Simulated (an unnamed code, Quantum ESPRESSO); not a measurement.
# Charging Ir(111), 4 layers, one monolayer of F on fcc sites, part 3 of 6

How does the Fermi level of Ir(111), 4 layers, one monolayer of F on fcc sites move as charge is added against a counter-electrode?

Quantum ESPRESSO 7.5; plane-wave DFT, PBE, GBRV ultrasoft pseudopotentials; geometry by the unnamed code with PAW datasets.

So far. Step 3 (Ground state: charge -0.0192 e): Inside the slab this potential holds the local part of the pseudopotentials, which can be repulsive at the nuclei; only its value in the vacuum has a meaning of its own. Step 3 (Ground state: charge -0.0192 e): Gauss's law asks for a slope of 180.95 q/A = -0.544 eV/Å in the gap; the run gives -0.544.

**4. SCF with pw.x: charge -0.0096 e**

The charge is stepped; where the run before has converged, its density is the start.

q1.in

```
&control
  prefix = 'q1'
  outdir = './out'
  pseudo_dir = './pseudo'
  calculation = 'scf'
  tprnfor = .true.
/
&system
  ibrav = 0
  nat = 5
  ntyp = 2
  ecutwfc = 40
  ecutrho = 200
  occupations = 'smearing'
  smearing = 'mv'
  degauss = 0.02
  assume_isolated = 'esm'
  esm_bc = 'bc3'
  tot_charge = -0.0096
/
&electrons
  conv_thr = 1e-08
  mixing_beta = 0.4
  electron_maxstep = 120
  mixing_mode = 'local-TF'
  startingpot = 'file'
/
ATOMIC_SPECIES
  Ir  192.2170  ir_pbe_v1.2.uspp.F.UPF
  F   18.9984  f_pbe_v1.4.uspp.F.UPF
CELL_PARAMETERS angstrom
  2.71529003979442 0.00000000000000 0.00000000000000
  1.35764501989721 2.35151015310483 0.00000000000000
  0.00000000000000 0.00000000000000 24.65107510110000
ATOMIC_POSITIONS crystal
  Ir  -0.000000000000 -0.000000000000 -0.111541438022
  Ir  0.333333333333 0.333333333333 -0.021605196922
  Ir  0.666666666667 0.666666666667 0.069671322101
  Ir  -0.000000000000 -0.000000000000 0.156091957217
  F   0.333333333333 0.333333333333 0.224745425619
K_POINTS automatic
  12 12 1 0 0 0
```

Launch:

```
> cp -r out/q0.save out/q1.save
> OMP_NUM_THREADS=1 mpirun -n 4 pw.x -nk 4 -in q1.in > q1.out
```

The log of the run:

```text
[banner, memory and clock lines left out]
Program PWSCF v.7.5 starts
[...]
Message from routine setup:
[...]
number of electrons       =        67.01
     number of Kohn-Sham states=           40
     kinetic-energy cutoff     =      40.0000  Ry
     charge density cutoff     =     200.0000  Ry
[...]
number of k points=    19  Marzari-Vanderbilt smearing, width (Ry)=  0.0200
[...]
Dense  grid:    50819 G-vectors     FFT dimensions: (  24,  24, 216)
[...]
The initial density is read from file :
[...]
negative rho (up, down):  1.271E+00 0.000E+00
     Starting wfcs are   52 randomized atomic wfcs
[...]
negative rho (up, down):  1.274E+00 0.000E+00
[...]
estimated scf accuracy    <       3.26921009 Ry
[...]
negative rho (up, down):  1.273E+00 0.000E+00
[...]
estimated scf accuracy    <       0.36970688 Ry
[...]
negative rho (up, down):  1.272E+00 0.000E+00
[...]
estimated scf accuracy    <       0.01261138 Ry
[...]
negative rho (up, down):  1.271E+00 0.000E+00
[...]
estimated scf accuracy    <       0.01205104 Ry
[...]
negative rho (up, down):  1.270E+00 0.000E+00
[...]
estimated scf accuracy    <       0.00158290 Ry
[...]
negative rho (up, down):  1.271E+00 0.000E+00
[...]
estimated scf accuracy    <       0.00403693 Ry
[...]
negative rho (up, down):  1.270E+00 0.000E+00
[...]
estimated scf accuracy    <       0.00266104 Ry
[...]
negative rho (up, down):  1.270E+00 0.000E+00
[...]
estimated scf accuracy    <       0.00012883 Ry
[...]
negative rho (up, down):  1.270E+00 0.000E+00
[...]
estimated scf accuracy    <       0.00055271 Ry
[...]
negative rho (up, down):  1.271E+00 0.000E+00
[...]
estimated scf accuracy    <       0.00023179 Ry
[...]
negative rho (up, down):  1.271E+00 0.000E+00
[...]
estimated scf accuracy    <       0.00002575 Ry
[...]
negative rho (up, down):  1.271E+00 0.000E+00
[...]
estimated scf accuracy    <       0.00041300 Ry
[...]
negative rho (up, down):  1.271E+00 0.000E+00
[...]
estimated scf accuracy    <       0.00035689 Ry
[...]
negative rho (up, down):  1.271E+00 0.000E+00
[...]
estimated scf accuracy    <       0.00001686 Ry
[...]
negative rho (up, down):  1.271E+00 0.000E+00
[...]
estimated scf accuracy    <       0.00004128 Ry
[...]
negative rho (up, down):  1.271E+00 0.000E+00
[...]
estimated scf accuracy    <       0.00000520 Ry
[...]
negative rho (up, down):  1.271E+00 0.000E+00
[...]
estimated scf accuracy    <       0.00000144 Ry
[...]
negative rho (up, down):  1.271E+00 0.000E+00
[...]
estimated scf accuracy    <       0.00000045 Ry
[...]
negative rho (up, down):  1.271E+00 0.000E+00
[...]
estimated scf accuracy    <       0.00000073 Ry
[...]
negative rho (up, down):  1.271E+00 0.000E+00
[...]
estimated scf accuracy    <       0.00000034 Ry
[...]
negative rho (up, down):  1.271E+00 0.000E+00
[...]
estimated scf accuracy    <       0.00000029 Ry
[...]
negative rho (up, down):  1.271E+00 0.000E+00
[...]
estimated scf accuracy    <       0.00000004 Ry
[...]
negative rho (up, down):  1.271E+00 0.000E+00
[...]
estimated scf accuracy    <       0.00000010 Ry
[...]
negative rho (up, down):  1.271E+00 0.000E+00
[...]
estimated scf accuracy    <       0.00000009 Ry
[...]
negative rho (up, down):  1.271E+00 0.000E+00
[...]
estimated scf accuracy    <       0.00000004 Ry
[...]
negative rho (up, down):  1.271E+00 0.000E+00
[...]
estimated scf accuracy    <       0.00000003 Ry
[...]
negative rho (up, down):  1.271E+00 0.000E+00
[...]
estimated scf accuracy    <       0.00000002 Ry
[...]
negative rho (up, down):  1.271E+00 0.000E+00
[...]
estimated scf accuracy    <       0.00000009 Ry
[...]
negative rho (up, down):  1.271E+00 0.000E+00
[...]
estimated scf accuracy    <       0.00000006 Ry
[...]
negative rho (up, down):  1.271E+00 0.000E+00
[...]
estimated scf accuracy    <       0.00000004 Ry
[...]
negative rho (up, down):  1.271E+00 0.000E+00
[...]
estimated scf accuracy    <       0.00000007 Ry
[...]
negative rho (up, down):  1.271E+00 0.000E+00
[...]
estimated scf accuracy    <       0.00000004 Ry
[...]
negative rho (up, down):  1.271E+00 0.000E+00
[...]
the Fermi energy is    -6.3859 ev
!    total energy              =    -775.56135787 Ry
     estimated scf accuracy    <          6.7E-10 Ry
     smearing contrib. (-TS)   =      -0.00004209 Ry
     internal energy E=F+TS    =    -775.56131578 Ry
[...]
one-electron contribution =  -89922.58967002 Ry
     hartree contribution      =   44951.34142592 Ry
     xc contribution           =    -210.79375897 Ry
     ewald contribution        =   44406.48068729 Ry
     convergence has been achieved in  33 iterations
     negative rho (up, down):  1.271E+00 0.000E+00
[...]
Total force =     0.008824     Total SCF correction =     0.000228
[...]
```

Read from the output:

| Property | Result |
| --- | --- |
| Fermi energy | -6.386 eV |
| vacuum line at the lower end of the cell, over the Fermi level | 5.575 eV |
| slope of the potential above | -0.2718 eV/Å |
| vacuum line at the upper end of the cell, over the Fermi level | 6.386 eV |

The electrode's potential over the Fermi level goes from 4.645 to 6.386 eV, the far face's from 5.574 to 5.575 eV.

**5. Ground state**

q2.in is the input of step 4 with these lines changed:

```diff
@@ -1,3 +1,3 @@
 &control
-  prefix = 'q1'
+  prefix = 'q2'
   outdir = './out'
@@ -18,3 +18,3 @@
   esm_bc = 'bc3'
-  tot_charge = -0.0096
+  tot_charge = 0.0
 /
```

Launch:

```
> cp -r out/q1.save out/q2.save
> OMP_NUM_THREADS=1 mpirun -n 4 pw.x -nk 4 -in q2.in > q2.out
```

The log of the run:

```text
[banner, memory and clock lines left out]
Program PWSCF v.7.5 starts
[...]
Message from routine setup:
[...]
number of electrons       =        67.00
     number of Kohn-Sham states=           41
     kinetic-energy cutoff     =      40.0000  Ry
     charge density cutoff     =     200.0000  Ry
[...]
number of k points=    19  Marzari-Vanderbilt smearing, width (Ry)=  0.0200
[...]
Dense  grid:    50819 G-vectors     FFT dimensions: (  24,  24, 216)
[...]
The initial density is read from file :
[...]
negative rho (up, down):  1.271E+00 0.000E+00
     Starting wfcs are   52 randomized atomic wfcs
[...]
negative rho (up, down):  1.274E+00 0.000E+00
[...]
estimated scf accuracy    <       3.28630617 Ry
[...]
negative rho (up, down):  1.273E+00 0.000E+00
[...]
estimated scf accuracy    <       0.36282734 Ry
[...]
negative rho (up, down):  1.272E+00 0.000E+00
[...]
estimated scf accuracy    <       0.02013354 Ry
[...]
negative rho (up, down):  1.271E+00 0.000E+00
[...]
estimated scf accuracy    <       0.01046373 Ry
[...]
negative rho (up, down):  1.270E+00 0.000E+00
[...]
estimated scf accuracy    <       0.00186473 Ry
[...]
negative rho (up, down):  1.271E+00 0.000E+00
[...]
estimated scf accuracy    <       0.00552071 Ry
[...]
negative rho (up, down):  1.270E+00 0.000E+00
[...]
estimated scf accuracy    <       0.00312981 Ry
[...]
negative rho (up, down):  1.270E+00 0.000E+00
[...]
estimated scf accuracy    <       0.00025516 Ry
[...]
negative rho (up, down):  1.270E+00 0.000E+00
[...]
estimated scf accuracy    <       0.00042476 Ry
[...]
negative rho (up, down):  1.270E+00 0.000E+00
[...]
estimated scf accuracy    <       0.00008983 Ry
[...]
negative rho (up, down):  1.271E+00 0.000E+00
[...]
estimated scf accuracy    <       0.00011150 Ry
[...]
negative rho (up, down):  1.271E+00 0.000E+00
[...]
estimated scf accuracy    <       0.00043658 Ry
[...]
negative rho (up, down):  1.271E+00 0.000E+00
[...]
estimated scf accuracy    <       0.00024899 Ry
[...]
negative rho (up, down):  1.271E+00 0.000E+00
[...]
estimated scf accuracy    <       0.00000148 Ry
[...]
negative rho (up, down):  1.271E+00 0.000E+00
[...]
estimated scf accuracy    <       0.00000432 Ry
[...]
negative rho (up, down):  1.271E+00 0.000E+00
[...]
estimated scf accuracy    <       0.00000303 Ry
[...]
negative rho (up, down):  1.271E+00 0.000E+00
[...]
estimated scf accuracy    <       0.00000419 Ry
[...]
negative rho (up, down):  1.271E+00 0.000E+00
[...]
estimated scf accuracy    <       0.00000265 Ry
[...]
negative rho (up, down):  1.271E+00 0.000E+00
[...]
estimated scf accuracy    <       0.00000081 Ry
[...]
negative rho (up, down):  1.271E+00 0.000E+00
[...]
estimated scf accuracy    <       0.00000038 Ry
[...]
negative rho (up, down):  1.271E+00 0.000E+00
[...]
estimated scf accuracy    <       0.00000009 Ry
[...]
negative rho (up, down):  1.271E+00 0.000E+00
[...]
the Fermi energy is    -8.1306 ev
!    total energy              =    -775.55623731 Ry
     estimated scf accuracy    <          8.7E-09 Ry
     smearing contrib. (-TS)   =      -0.00003848 Ry
     internal energy E=F+TS    =    -775.55619883 Ry
[...]
one-electron contribution =  -89914.01800098 Ry
     hartree contribution      =   44942.76542493 Ry
     xc contribution           =    -210.78431006 Ry
     ewald contribution        =   44406.48068729 Ry
     convergence has been achieved in  22 iterations
     negative rho (up, down):  1.271E+00 0.000E+00
[...]
Total force =     0.008434     Total SCF correction =     0.000329
[...]
```

This step gave:

- Fermi energy: -8.131 eV
- slope of the potential above: -3.99e-5 eV/Å
- vacuum line at the upper end of the cell, over the Fermi level: 8.131 eV

The run needed 22 iterations to bring the estimated error under 1e-08 Ry.

The electrode's potential over the Fermi level goes from 6.386 to 8.131 eV, the far face's from 5.575 to 5.575 eV.

**6. SCF with pw.x: charge 0.0096 e**

q3.in is the input of step 5 with these lines changed:

```diff
@@ -1,3 +1,3 @@
 &control
-  prefix = 'q2'
+  prefix = 'q3'
   outdir = './out'
@@ -18,3 +18,3 @@
   esm_bc = 'bc3'
-  tot_charge = 0.0
+  tot_charge = 0.0096
 /
```

Launch:

```
> cp -r out/q2.save out/q3.save
> OMP_NUM_THREADS=1 mpirun -n 4 pw.x -nk 4 -in q3.in > q3.out
```

The log of the run:

```text
[banner, memory and clock lines left out]
Program PWSCF v.7.5 starts
[...]
Message from routine setup:
[...]
number of electrons       =        66.99
     number of Kohn-Sham states=           40
     kinetic-energy cutoff     =      40.0000  Ry
     charge density cutoff     =     200.0000  Ry
[...]
number of k points=    19  Marzari-Vanderbilt smearing, width (Ry)=  0.0200
[...]
Dense  grid:    50819 G-vectors     FFT dimensions: (  24,  24, 216)
[...]
The initial density is read from file :
[...]
negative rho (up, down):  1.271E+00 0.000E+00
     Starting wfcs are   52 randomized atomic wfcs
[...]
negative rho (up, down):  1.274E+00 0.000E+00
[...]
estimated scf accuracy    <       3.31365192 Ry
[...]
negative rho (up, down):  1.273E+00 0.000E+00
[...]
estimated scf accuracy    <       0.37467504 Ry
[...]
negative rho (up, down):  1.272E+00 0.000E+00
[...]
estimated scf accuracy    <       0.01979220 Ry
[...]
negative rho (up, down):  1.271E+00 0.000E+00
[...]
estimated scf accuracy    <       0.01228548 Ry
[...]
negative rho (up, down):  1.270E+00 0.000E+00
[...]
estimated scf accuracy    <       0.00228033 Ry
[...]
negative rho (up, down):  1.271E+00 0.000E+00
[...]
estimated scf accuracy    <       0.00555185 Ry
[...]
negative rho (up, down):  1.270E+00 0.000E+00
[...]
estimated scf accuracy    <       0.00302904 Ry
[...]
negative rho (up, down):  1.270E+00 0.000E+00
[...]
estimated scf accuracy    <       0.00012294 Ry
[...]
negative rho (up, down):  1.270E+00 0.000E+00
[...]
estimated scf accuracy    <       0.00039996 Ry
[...]
negative rho (up, down):  1.270E+00 0.000E+00
[...]
estimated scf accuracy    <       0.00013041 Ry
[...]
negative rho (up, down):  1.271E+00 0.000E+00
[...]
estimated scf accuracy    <       0.00031769 Ry
[...]
negative rho (up, down):  1.271E+00 0.000E+00
[...]
estimated scf accuracy    <       0.00055243 Ry
[...]
negative rho (up, down):  1.270E+00 0.000E+00
[...]
estimated scf accuracy    <       0.00030633 Ry
[...]
negative rho (up, down):  1.271E+00 0.000E+00
[...]
estimated scf accuracy    <       0.00000347 Ry
[...]
negative rho (up, down):  1.271E+00 0.000E+00
[...]
estimated scf accuracy    <       0.00000775 Ry
[...]
negative rho (up, down):  1.271E+00 0.000E+00
[...]
estimated scf accuracy    <       0.00000877 Ry
[...]
negative rho (up, down):  1.271E+00 0.000E+00
[...]
estimated scf accuracy    <       0.00000377 Ry
[...]
negative rho (up, down):  1.271E+00 0.000E+00
[...]
estimated scf accuracy    <       0.00000072 Ry
[...]
negative rho (up, down):  1.271E+00 0.000E+00
[...]
estimated scf accuracy    <       0.00000014 Ry
[...]
negative rho (up, down):  1.271E+00 0.000E+00
[...]
estimated scf accuracy    <       0.00000017 Ry
[...]
negative rho (up, down):  1.271E+00 0.000E+00
[...]
estimated scf accuracy    <       0.00000017 Ry
[...]
negative rho (up, down):  1.271E+00 0.000E+00
[...]
estimated scf accuracy    <       0.00000021 Ry
[...]
negative rho (up, down):  1.271E+00 0.000E+00
[...]
estimated scf accuracy    <       0.00000027 Ry
[...]
negative rho (up, down):  1.271E+00 0.000E+00
[...]
estimated scf accuracy    <       0.00000030 Ry
[...]
negative rho (up, down):  1.271E+00 0.000E+00
[...]
estimated scf accuracy    <       0.00000028 Ry
[...]
negative rho (up, down):  1.271E+00 0.000E+00
[...]
estimated scf accuracy    <       0.00000020 Ry
[...]
negative rho (up, down):  1.271E+00 0.000E+00
[...]
estimated scf accuracy    <       0.00000016 Ry
[...]
negative rho (up, down):  1.271E+00 0.000E+00
[...]
estimated scf accuracy    <       0.00000006 Ry
[...]
negative rho (up, down):  1.271E+00 0.000E+00
[...]
estimated scf accuracy    <       0.00000002 Ry
[...]
negative rho (up, down):  1.271E+00 0.000E+00
[...]
the Fermi energy is    -9.8755 ev
!    total energy              =    -775.54988578 Ry
     estimated scf accuracy    <          9.6E-09 Ry
     smearing contrib. (-TS)   =      -0.00003587 Ry
     internal energy E=F+TS    =    -775.54984992 Ry
[...]
one-electron contribution =  -89905.43178740 Ry
     hartree contribution      =   44934.17622752 Ry
     xc contribution           =    -210.77497733 Ry
     ewald contribution        =   44406.48068729 Ry
     convergence has been achieved in  30 iterations
     negative rho (up, down):  1.271E+00 0.000E+00
[...]
Total force =     0.009334     Total SCF correction =     0.000931
[...]
```

This step gave:

| Quantity | Value |
| --- | --- |
| Fermi energy | -9.876 eV |
| vacuum line at the lower end of the cell, over the Fermi level | 5.569 eV |
| slope of the potential above | 0.2717 eV/Å |
| vacuum line at the upper end of the cell, over the Fermi level | 9.876 eV |

The electrode's potential over the Fermi level goes from 8.131 to 9.876 eV, the far face's from 5.575 to 5.569 eV.

**7. Ground state: charge 0.0192 e**

q4.in is the input of step 6 with these lines changed:

```diff
@@ -1,3 +1,3 @@
 &control
-  prefix = 'q3'
+  prefix = 'q4'
   outdir = './out'
@@ -18,3 +18,3 @@
   esm_bc = 'bc3'
-  tot_charge = 0.0096
+  tot_charge = 0.0192
 /
```

Launch:

```
> cp -r out/q3.save out/q4.save
> OMP_NUM_THREADS=1 mpirun -n 4 pw.x -nk 4 -in q4.in > q4.out
```

The log of the run:

```text
[banner, memory and clock lines left out]
Program PWSCF v.7.5 starts
[...]
Message from routine setup:
[...]
number of electrons       =        66.98
     number of Kohn-Sham states=           40
     kinetic-energy cutoff     =      40.0000  Ry
     charge density cutoff     =     200.0000  Ry
[...]
number of k points=    19  Marzari-Vanderbilt smearing, width (Ry)=  0.0200
[...]
Dense  grid:    50819 G-vectors     FFT dimensions: (  24,  24, 216)
[...]
The initial density is read from file :
[...]
negative rho (up, down):  1.271E+00 0.000E+00
     Starting wfcs are   52 randomized atomic wfcs
[...]
negative rho (up, down):  1.274E+00 0.000E+00
[...]
estimated scf accuracy    <       3.35129292 Ry
[...]
negative rho (up, down):  1.272E+00 0.000E+00
[...]
estimated scf accuracy    <       0.36815757 Ry
[...]
negative rho (up, down):  1.271E+00 0.000E+00
[...]
estimated scf accuracy    <       0.01264136 Ry
[...]
negative rho (up, down):  1.270E+00 0.000E+00
[...]
estimated scf accuracy    <       0.00920538 Ry
[...]
negative rho (up, down):  1.270E+00 0.000E+00
[...]
estimated scf accuracy    <       0.00169562 Ry
[...]
negative rho (up, down):  1.270E+00 0.000E+00
[...]
estimated scf accuracy    <       0.00474563 Ry
[...]
negative rho (up, down):  1.270E+00 0.000E+00
[...]
estimated scf accuracy    <       0.00255117 Ry
[...]
negative rho (up, down):  1.270E+00 0.000E+00
[...]
estimated scf accuracy    <       0.00009113 Ry
[...]
negative rho (up, down):  1.270E+00 0.000E+00
[...]
estimated scf accuracy    <       0.00037891 Ry
[...]
negative rho (up, down):  1.270E+00 0.000E+00
[...]
estimated scf accuracy    <       0.00015154 Ry
[...]
negative rho (up, down):  1.271E+00 0.000E+00
[...]
estimated scf accuracy    <       0.00006494 Ry
[...]
negative rho (up, down):  1.271E+00 0.000E+00
[...]
estimated scf accuracy    <       0.00043772 Ry
[...]
negative rho (up, down):  1.270E+00 0.000E+00
[...]
estimated scf accuracy    <       0.00038253 Ry
[...]
negative rho (up, down):  1.270E+00 0.000E+00
[...]
estimated scf accuracy    <       0.00000418 Ry
[...]
negative rho (up, down):  1.270E+00 0.000E+00
[...]
estimated scf accuracy    <       0.00002544 Ry
[...]
negative rho (up, down):  1.270E+00 0.000E+00
[...]
estimated scf accuracy    <       0.00001451 Ry
[...]
negative rho (up, down):  1.271E+00 0.000E+00
[...]
estimated scf accuracy    <       0.00000270 Ry
[...]
negative rho (up, down):  1.271E+00 0.000E+00
[...]
estimated scf accuracy    <       0.00000214 Ry
[...]
negative rho (up, down):  1.271E+00 0.000E+00
[...]
estimated scf accuracy    <       0.00000174 Ry
[...]
negative rho (up, down):  1.271E+00 0.000E+00
[...]
estimated scf accuracy    <       0.00000131 Ry
[...]
negative rho (up, down):  1.271E+00 0.000E+00
[...]
estimated scf accuracy    <       0.00000037 Ry
[...]
negative rho (up, down):  1.271E+00 0.000E+00
[...]
estimated scf accuracy    <       0.00000002 Ry
[...]
negative rho (up, down):  1.271E+00 0.000E+00
[...]
estimated scf accuracy    <       0.00000003 Ry
[...]
negative rho (up, down):  1.271E+00 0.000E+00
[...]
estimated scf accuracy    <       0.00000005 Ry
[...]
negative rho (up, down):  1.271E+00 0.000E+00
[...]
estimated scf accuracy    <       0.00000007 Ry
[...]
negative rho (up, down):  1.271E+00 0.000E+00
[...]
estimated scf accuracy    <       0.00000007 Ry
[...]
negative rho (up, down):  1.271E+00 0.000E+00
[...]
estimated scf accuracy    <       0.00000006 Ry
[...]
negative rho (up, down):  1.271E+00 0.000E+00
[...]
estimated scf accuracy    <       0.00000005 Ry
[...]
negative rho (up, down):  1.271E+00 0.000E+00
[...]
estimated scf accuracy    <       0.00000003 Ry
[...]
negative rho (up, down):  1.271E+00 0.000E+00
[...]
the Fermi energy is   -11.6236 ev
!    total energy              =    -775.54230158 Ry
     estimated scf accuracy    <          5.1E-09 Ry
     smearing contrib. (-TS)   =      -0.00003418 Ry
     internal energy E=F+TS    =    -775.54226740 Ry
[...]
one-electron contribution =  -89896.87024679 Ry
     hartree contribution      =   44925.61270206 Ry
     xc contribution           =    -210.76540996 Ry
     ewald contribution        =   44406.48068729 Ry
     convergence has been achieved in  30 iterations
     negative rho (up, down):  1.271E+00 0.000E+00
[...]
Total force =     0.011254     Total SCF correction =     0.000726
[...]
```

This step gave:

| Item | Value |
| --- | --- |
| Fermi energy | -11.62 eV |
| vacuum line at the lower end of the cell, over the Fermi level | 5.580 eV |
| slope of the potential above | 0.5435 eV/Å |
| vacuum line at the upper end of the cell, over the Fermi level | 11.62 eV |

The electrode's potential over the Fermi level goes from 9.876 to 11.624 eV, the far face's from 5.569 to 5.580 eV.

(Part 3 of 6 ends here.)

[Logs are printed without paths, hosts, clocks, repeated set-up lines and the standing remarks that a program may print on its own settings, such as how far it seeks lower states.]

[Hosts, paths, dates, database ids (printed as entryN), source tags and the programs' standing remarks are cut or masked in the printed files.]

[Maps of the electrostatic potential energy from the unnamed code leave out the sawtooth potential of an applied field or a dipole correction, so their vacuum need not be flat; planar profiles and work functions include it.]
